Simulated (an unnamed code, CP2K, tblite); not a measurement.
# CP2K runs on random packing of 36SiO2-27SiC-38C (mol %) (89 atoms), part 2 of 3

Aim: run random packing of 36SiO2-27SiC-38C (mol %) (89 atoms) in CP2K and see how near its forces come to a plane-wave reference.

Program: CP2K 2026.2; the method stands at each step. Banners, paths, timers and routine set-up lines are dropped from the logs unmarked, and long logs keep their key lines alone; longer cuts are marked.

So far. Step 2 (PBE, DZVP-MOLOPT-SR, 600/50 Ry, diagonalisation): Forces lie 8.3 % from the reference's. Step 3 (BLYP, DZVP-MOLOPT-SR, 600/50 Ry, diagonalisation): Against the first run (8.3 %), the force difference from the reference is 12 %; the model has changed, so this is no error of the program alone.

### Step 4. PBE, DZVP-MOLOPT-SR, 420/50 Ry, diagonalisation

Method: Kohn-Sham DFT, PBE, GTH-PBE pseudopotentials, Gaussian and plane waves, DZVP-MOLOPT-SR-GTH, diagonalisation.

Contents of input.inp:

```
&GLOBAL
  PROJECT cell
  RUN_TYPE ENERGY_FORCE
  PRINT_LEVEL LOW
&END GLOBAL
&FORCE_EVAL
  METHOD QS
  STRESS_TENSOR ANALYTICAL
  &DFT
    BASIS_SET_FILE_NAME BASIS_MOLOPT
    POTENTIAL_FILE_NAME GTH_POTENTIALS
    &MGRID
      CUTOFF 420
      REL_CUTOFF 50
    &END MGRID
    &QS
      EPS_DEFAULT 1.0E-12
    &END QS
    &SCF
      SCF_GUESS ATOMIC
      EPS_SCF 1.0E-06
      MAX_SCF 200
      ADDED_MOS 43
      &DIAGONALIZATION
        ALGORITHM STANDARD
      &END DIAGONALIZATION
      &SMEAR ON
        METHOD FERMI_DIRAC
        ELECTRONIC_TEMPERATURE [K] 580
      &END SMEAR
      &MIXING
        METHOD BROYDEN_MIXING
        ALPHA 0.15
        NBROYDEN 8
      &END MIXING
      &PRINT
        &RESTART OFF
        &END RESTART
      &END PRINT
    &END SCF
    &XC
      &XC_FUNCTIONAL PBE
      &END XC_FUNCTIONAL
    &END XC
    &PRINT
      &MULLIKEN ON
      &END MULLIKEN
      &HIRSHFELD ON
        SHAPE_FUNCTION DENSITY
      &END HIRSHFELD
      &MO ON
        EIGENVALUES T
        OCCUPATION_NUMBERS T
        MO_INDEX_RANGE 199 222
        &EACH
          QS_SCF 0
        &END EACH
        ADD_LAST NUMERIC
      &END MO
    &END PRINT
  &END DFT
  &SUBSYS
    &CELL
      A 10.09990 0.00000 0.00000
      B 0.00000 10.09990 0.00000
      C 0.00000 0.00000 10.09990
    &END CELL
    &COORD
      SCALED
[... 89 atom lines left out: the same atoms as in the first run ...]
    &END COORD
    &KIND Si
      BASIS_SET DZVP-MOLOPT-SR-GTH-q4
      POTENTIAL GTH-PBE-q4
    &END KIND
    &KIND O
      BASIS_SET DZVP-MOLOPT-SR-GTH-q6
      POTENTIAL GTH-PBE-q6
    &END KIND
    &KIND C
      BASIS_SET DZVP-MOLOPT-SR-GTH-q4
      POTENTIAL GTH-PBE-q4
    &END KIND
  &END SUBSYS
  &PRINT
    &FORCES ON
    &END FORCES
    &STRESS_TENSOR ON
    &END STRESS_TENSOR
  &END PRINT
&END FORCE_EVAL
```

Launch:

```bash
$ OMP_NUM_THREADS=2 cp2k.psmp -i input.inp > output.txt
```

Numbers of over 12 decimals in the logs are rounded to 6 here.

The program printed:

```text
CP2K| version string:                                       CP2K version 2026.2
 CP2K| Input file name                                                 input.inp
 GLOBAL| Basis set file name                                        BASIS_MOLOPT
 GLOBAL| Potential file name                                      GTH_POTENTIALS
 GLOBAL| Run type                                                   ENERGY_FORCE
 GLOBAL| Total number of message passing processes                             1
 GLOBAL| Number of threads for this process                                    2
[... lines left out ...]
                        Smear method:                                FERMI_DIRAC
[... lines left out ...]
 Number of electrons:                                                        420
[... lines left out ...]
  Step     Update method    Convergence         Total energy    Change
[... lines left out ...]
  *** SCF run converged in    23 steps ***
[... lines left out ...]
  Fermi energy:                                                 0.227926
  Total energy:                                              -782.113424
  Total energy (extrapolated to T->0):                       -782.107748
[... lines left out ...]
 MO| E(Fermi):            0.227926 a.u.          6.202171 eV
[... lines left out ...]
     89       C      3       4.000          4.169                        -0.169
  Total Charge                                                           -0.000
 !-----------------------------------------------------------------------------!
 ENERGY| Total FORCE_EVAL ( QS ) energy [hartree]           -782.113401
 FORCES| Atomic forces [hartree/bohr]
 FORCES|   Atom     x               y               z               |f|
 FORCES|      1  3.21514601E-04 -1.69694466E-02  2.27789378E-03   1.71246691E-02
 FORCES|      2 -2.52026381E-03 -6.09809424E-02 -2.04343895E-02   6.43629656E-02
 FORCES|      3 -2.82911964E-02  1.01959458E-02  5.85015182E-02   6.57782391E-02
[...]
FORCES|     88 -2.91184502E-02  1.25729716E-02  3.80759466E-02   4.95554383E-02
 FORCES|     89 -1.21898571E-03 -2.30634885E-02 -1.12089321E-02   2.56719806E-02
 FORCES| Sum    -4.58758095E-03 -2.85704867E-02  8.91890868E-03
 FORCES| Total atomic force                                       3.02797876E-02
 STRESS| Analytical stress tensor [bar]
 STRESS|                        x                   y                   z
 STRESS|      x       -2.97767506699E+04  -1.79113757739E+04   3.88556466978E+04
 STRESS|      y       -1.79113757739E+04  -3.38486272817E+04  -3.91424505002E+03
 STRESS|      z        3.88556466978E+04  -3.91424505002E+03  -4.39425836316E+04
 STRESS| 1/3 Trace                                            -3.58559871944E+04
```

Compared with the plane-wave run:

```yaml
r_m_s_force_component: 1.609 eV/Å
r_m_s_difference_of_force_components: 142.5 meV/Å
longest_difference_of_force_vectors: 456.9 meV/Å
force_difference_over_r_m_s_force: 9.01 %
slope_of_forces_against_the_reference_s: 1.014
correlation_of_force_components: 0.9962
pressure: -3.586 GPa
pressure_difference: 0.1751 GPa
energy_less_the_same_level_run_s: -0.4063 meV/atom
r_m_s_force_difference_from_the_same_level_run: 68.99 meV/Å
```

Against the first run (8.3 %), the force difference from the reference is 9.0 %: the grid matters here.

The forces add up to 1.6 eV/Å instead of zero, usually a sign of too coarse a grid.

### Step 5. PBE, DZVP-MOLOPT-SR, 840/50 Ry, diagonalisation

Method: Kohn-Sham DFT, PBE, GTH-PBE pseudopotentials, Gaussian and plane waves, DZVP-MOLOPT-SR-GTH, diagonalisation.

input.inp: that of step 4 with these lines changed.

```diff
@@ -12,4 +12,5 @@
     &MGRID
-      CUTOFF 420
+      CUTOFF 840
       REL_CUTOFF 50
+      NGRIDS 5
     &END MGRID
@@ -68,3 +69,2 @@
     &COORD
-      SCALED
 [... 89 atom lines left out: the same atoms as in the first run ...]
```

Launch:

```bash
$ OMP_NUM_THREADS=1 mpirun -np 4 cp2k.psmp -i input.inp > output.txt
```

The program printed:

```text
CP2K| version string:                                       CP2K version 2026.2
 CP2K| Input file name                                                 input.inp
 GLOBAL| Basis set file name                                        BASIS_MOLOPT
 GLOBAL| Potential file name                                      GTH_POTENTIALS
 GLOBAL| Run type                                                   ENERGY_FORCE
 GLOBAL| Total number of message passing processes                             4
 GLOBAL| Number of threads for this process                                    1
 TOTAL NUMBERS AND MAXIMUM NUMBERS
  Total number of            - Atomic kinds:                                   3
                             - Atoms:                                         89
[... lines left out ...]
                        Smear method:                                FERMI_DIRAC
[... lines left out ...]
 Number of electrons:                                                        420
[... lines left out ...]
  Step     Update method    Convergence         Total energy    Change
[... lines left out ...]
  *** SCF run converged in    23 steps ***
[... lines left out ...]
  Fermi energy:                                                 0.227924
  Total energy:                                              -782.111842
  Total energy (extrapolated to T->0):                       -782.106167
[... lines left out ...]
 MO| E(Fermi):            0.227924 a.u.          6.202114 eV
[... lines left out ...]
 !-----------------------------------------------------------------------------!
 !-----------------------------------------------------------------------------!
                           Hirshfeld Charges
  #Atom  Element  Kind  Ref Charge     Population                    Net charge
      1       Si     1       4.000          3.806                         0.194
      2       Si     1       4.000          3.807                         0.193
      3       Si     1       4.000          3.768                         0.232
[...]
88       C      3       4.000          4.047                        -0.047
     89       C      3       4.000          4.169                        -0.169
  Total Charge                                                           -0.000
 !-----------------------------------------------------------------------------!
 ENERGY| Total FORCE_EVAL ( QS ) energy [hartree]           -782.111819
 FORCES| Atomic forces [hartree/bohr]
 FORCES|   Atom     x               y               z               |f|
 FORCES|      1  3.18636605E-04 -1.69740472E-02  2.27462593E-03   1.71287399E-02
 FORCES|      2 -2.52760150E-03 -6.09865895E-02 -2.04370010E-02   6.43694327E-02
 FORCES|      3 -2.82929420E-02  1.01952514E-02  5.85052679E-02   6.57822171E-02
[...]
FORCES|     88 -2.91131482E-02  1.25696916E-02  3.80686746E-02   4.95459033E-02
 FORCES|     89 -1.19367009E-03 -2.30575748E-02 -1.12120661E-02   2.56668469E-02
 FORCES| Sum     7.96081169E-04  3.31590611E-04 -2.16548048E-04
 FORCES| Total atomic force                                       8.89151628E-04
 STRESS| Analytical stress tensor [bar]
 STRESS|                        x                   y                   z
 STRESS|      x       -2.99885161652E+04  -1.79119942779E+04   3.88492807368E+04
 STRESS|      y       -1.79119942779E+04  -3.40938863032E+04  -3.92537433306E+03
 STRESS|      z        3.88492807368E+04  -3.92537433306E+03  -4.41568092305E+04
 STRESS| 1/3 Trace                                            -3.60797372330E+04
```

Numbers from this run, and their distance from the reference:

```yaml
r_m_s_force_component: 1.598 eV/Å
r_m_s_difference_of_force_components: 127.7 meV/Å
longest_difference_of_force_vectors: 457.5 meV/Å
force_difference_over_r_m_s_force: 8.075 %
slope_of_forces_against_the_reference_s: 1.007
correlation_of_force_components: 0.9968
pressure: -3.608 GPa
pressure_difference: 0.1527 GPa
energy_less_the_same_level_run_s: 0.0774 meV/atom
r_m_s_force_difference_from_the_same_level_run: 29.46 meV/Å
```

Against the first run (8.3 %), the force difference from the reference is 8.1 %: the change moves forces by 29 meV/Å r.m.s., so most of the difference comes from elsewhere.

### Step 6. PBE, SZV-MOLOPT-SR, 600/50 Ry, diagonalisation

Method: Kohn-Sham DFT, PBE, GTH-PBE pseudopotentials, Gaussian and plane waves, SZV-MOLOPT-SR-GTH, diagonalisation.

input.inp: that of step 5 with these lines changed.

```diff
@@ -12,3 +12,3 @@
     &MGRID
-      CUTOFF 840
+      CUTOFF 600
       REL_CUTOFF 50
@@ -69,2 +69,3 @@
     &COORD
+      SCALED
 [... 89 atom lines left out: the same atoms as in the first run ...]
@@ -72,3 +73,3 @@
     &KIND Si
-      BASIS_SET DZVP-MOLOPT-SR-GTH-q4
+      BASIS_SET SZV-MOLOPT-SR-GTH-q4
       POTENTIAL GTH-PBE-q4
@@ -76,3 +77,3 @@
     &KIND O
-      BASIS_SET DZVP-MOLOPT-SR-GTH-q6
+      BASIS_SET SZV-MOLOPT-SR-GTH-q6
       POTENTIAL GTH-PBE-q6
@@ -80,3 +81,3 @@
     &KIND C
-      BASIS_SET DZVP-MOLOPT-SR-GTH-q4
+      BASIS_SET SZV-MOLOPT-SR-GTH-q4
       POTENTIAL GTH-PBE-q4
```

Launch:

```bash
$ OMP_NUM_THREADS=1 cp2k.psmp -i input.inp > output.txt
```

The program printed:

```text
CP2K| version string:                                       CP2K version 2026.2
 CP2K| Input file name                                                 input.inp
 GLOBAL| Basis set file name                                        BASIS_MOLOPT
 GLOBAL| Potential file name                                      GTH_POTENTIALS
 GLOBAL| Run type                                                   ENERGY_FORCE
 GLOBAL| Total number of message passing processes                             1
 GLOBAL| Number of threads for this process                                    1
[... lines left out ...]
                        Smear method:                                FERMI_DIRAC
[... lines left out ...]
 Number of electrons:                                                        420
[... lines left out ...]
  Step     Update method    Convergence         Total energy    Change
[... lines left out ...]
  *** SCF run converged in    28 steps ***
[... lines left out ...]
  Fermi energy:                                                 0.276808
  Total energy:                                              -776.692898
  Total energy (extrapolated to T->0):                       -776.686350
[... lines left out ...]
 MO| E(Fermi):            0.276808 a.u.          7.532322 eV
[... lines left out ...]
     89       C      3       4.000          4.156                        -0.156
  Total Charge                                                           -0.000
 !-----------------------------------------------------------------------------!
 ENERGY| Total FORCE_EVAL ( QS ) energy [hartree]           -776.692935
 FORCES| Atomic forces [hartree/bohr]
 FORCES|   Atom     x               y               z               |f|
 FORCES|      1 -1.40722844E-02 -3.01315371E-02 -6.52365651E-03   3.38894794E-02
 FORCES|      2 -2.70375749E-02 -1.29977170E-01 -1.91203764E-02   1.34129355E-01
 FORCES|      3 -5.70865933E-02 -3.45836793E-02  1.11580898E-01   1.30020025E-01
[...]
FORCES|     88 -4.92278455E-02  2.02925042E-02  3.97162610E-02   6.64270117E-02
 FORCES|     89 -1.00599628E-02 -3.61855307E-02 -1.61465948E-02   4.08816341E-02
 FORCES| Sum    -1.96455594E-03  2.95485579E-03 -5.85588014E-03
 FORCES| Total atomic force                                       6.84704206E-03
 STRESS| Analytical stress tensor [bar]
 STRESS|                        x                   y                   z
 STRESS|      x        1.96811442376E+05  -6.06761754802E+03   3.85693506715E+04
 STRESS|      y       -6.06761754802E+03   2.22077295443E+05  -1.10007998102E+04
 STRESS|      z        3.85693506715E+04  -1.10007998102E+04   1.88059381240E+05
 STRESS| 1/3 Trace                                             2.02316039686E+05
```

Compared with the plane-wave run:

| Item | Value |
| --- | --- |
| r.m.s. force component | 2.273 eV/Å |
| r.m.s. difference of force components | 1767 meV/Å |
| longest difference of force vectors | 6698 meV/Å |
| force difference over r.m.s. force | 111.7 % |
| slope of forces against the reference's | 0.9084 |
| correlation of force components | 0.6323 |
| pressure | 20.23 GPa |
| pressure difference | 23.99 GPa |

This is a coarse setting, run to see what it loses.

Against the first run (8.3 %), the force difference from the reference is 112 %, with 356 basis functions against 1157: the smaller basis costs accuracy.

(Continued in part 3 of 3.)

[Also dropped from logs without a mark: logging warnings of Python, and SIESTA's first energy breakdown and zero terms.]

[Logs are printed without paths, hosts, clocks, repeated set-up lines and the standing remarks that a program may print on its own settings, such as how far it seeks lower states.]

[Hosts, paths, dates, database ids (printed as entryN), source tags and the programs' standing remarks are cut or masked in the printed files.]
